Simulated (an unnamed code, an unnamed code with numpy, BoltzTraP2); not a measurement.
## Ba2SO (invented, alpha-NaFeO2 type): |S| of electrons against n = N_ionised, fitted and tested on a withheld row

System: Ba2SO (invented, alpha-NaFeO2 type), 1 O, 1 S and 2 Ba in the cell, space group R-3m. Cell as run: a = 7.400, b = 7.400, c = 7.400 Å, angles 33.1, 33.1, 33.1°, 4 atoms. From the study “Ba2SO (invented, alpha-NaFeO2 type): polar coupling, polarons and model mobilities”.

Method: DFT PBE, scalar-relativistic, plane waves, PAW (unnamed code). Settings shared by all rows: cutoff 420 eV. The relaxation-time mobilities include in-scattering, computed again from the inputs after a first pass without it. The continuum model cannot tell whether a carrier traps itself on a few atoms, as holes do in many halides and oxides. Two models stand side by side: the polaron model dresses the carrier and counts polar modes alone, while the relaxation-time model keeps the bare mass and adds acoustic and impurity scattering, so their mobilities need not agree. Hellwarth's formula also reads low where kT is well under the phonon energy, by about 3kT/2ħω. These are closed-form models on parabolic, isotropic bands, good for trends.

Parabolic valleys; elastic rates added, polar scattering with in-scattering (Rode's ladder).

The table, with one value held back:

| n = N_ionised (cm⁻³) | \|S\| of electrons (μV/K) |
| --- | --- |
| 1.000e15 | ? |
| 1.000e16 | 874 |
| 1.000e17 | 676 |
| 1.000e18 | 479 |
| 1.000e19 | 288 |
| 1.000e20 | 131 |

Q: What |S| of electrons should the row at n = N_ionised = 1.000e15 cm⁻³ hold? Fit a suitable law to the other rows.

**Law.** For a non-degenerate semiconductor the Seebeck coefficient moves by (k/e) ln 10 = 198 μV/K for each decade of carriers, a straight line in log10 n. Only rows with |S| over 200 μV/K (a picked bound, near the onset of degeneracy) and past any maximum of |S| are used. In symbols, S = c0 + c1 log10 n, with |S| of electrons in μV/K.

**Fit.** Least squares on 4 rows: the means are 17.5 for log10 n and 579.25 for the value; the sums about the means are Sxx = 5 and Sxy = -977.5. So c1 = Sxy/Sxx = -195.5 and c0 = 579.25 − c1 × 17.5 = 4000.5.

| n = N_ionised (cm⁻³) | log10 n | computed | fit | computed − fit |
| --- | --- | --- | --- | --- |
| 1.000e16 | 16 | 874 | 872.5 | 1.5 |
| 1.000e17 | 17 | 676 | 677.0 | -1.0 |
| 1.000e18 | 18 | 479 | 481.5 | -2.5 |
| 1.000e19 | 19 | 288 | 286.0 | 2.0 |

The slope is -196 μV/K a decade, 99 % of the non-degenerate 198.

**Prediction.** At n = N_ionised = 1.000e15 cm⁻³, log10 n = 15, so the law predicts 1068.0 μV/K. The computed value is 1072 μV/K, 4.0 above the prediction (0.4 % of it). The row lies beyond the fitted rows, so this is an extrapolation. The miss is 2.2 times the rms residual of the fit, 1.8.

Wall times in the study that this comes from, which may hold more runs than are used here (Ba2SO, 4 atoms), all on 2 threads of AMD EPYC 9R45 (Zen 5), shared host:

| program | run | level | k-mesh | cutoff | dense mesh | runs | wall time |
| --- | --- | --- | --- | --- | --- | --- | --- |
| unnamed code | SCF | PBE | 6×6×6 | 420 eV | – | 3 | 0.78 to 18 s each |
| unnamed code | cell relaxation | PBE | 6×6×6 | 420 eV | – | 1 | 3.1 s |
| unnamed code | cell relaxation | PBE | 9×9×9 | 420 eV | – | 2 | 7.2 to 8.3 s each |
| unnamed code | SCF, dense-mesh levels and bands, from a saved state | PBE | 9×9×9 | 420 eV | 18×18×18 | 1 | 9.5 s |
| unnamed code | SCF and states at listed k-points, from a saved state | PBE | 9×9×9 | 420 eV | – | 1 | 4.3 s |
| BoltzTraP2 | BoltzTraP2 interpolation and integration | PBE | – | – | 18×18×18 | 1 | 4 s |
| unnamed code | relaxation of atoms and states at listed k-points | PBE | 6×6×6 | 420 eV | – | 6 | 2.7 to 6.5 s each |
| unnamed code | DFPT phonons | PBE | 9×9×9 | 420 eV | – | 1 | 2.2 min |
| unnamed code | SCF | PBE, spin-orbit | 9×9×9 | 420 eV | – | 1 | 13 s |
| unnamed code | SCF, dense-mesh levels and bands, from a saved state | PBE, spin-orbit | 9×9×9 | 420 eV | 18×18×18 | 1 | 2.1 min |
| unnamed code | SCF and states at listed k-points, from a saved state | PBE, spin-orbit | 9×9×9 | 420 eV | – | 1 | 46 s |
| BoltzTraP2 | BoltzTraP2 interpolation and integration | PBE, spin-orbit | – | – | 18×18×18 | 1 | 7.6 s |

[Hosts, paths, dates, database ids (printed as entryN), source tags and the programs' standing remarks are cut or masked in the printed files.]
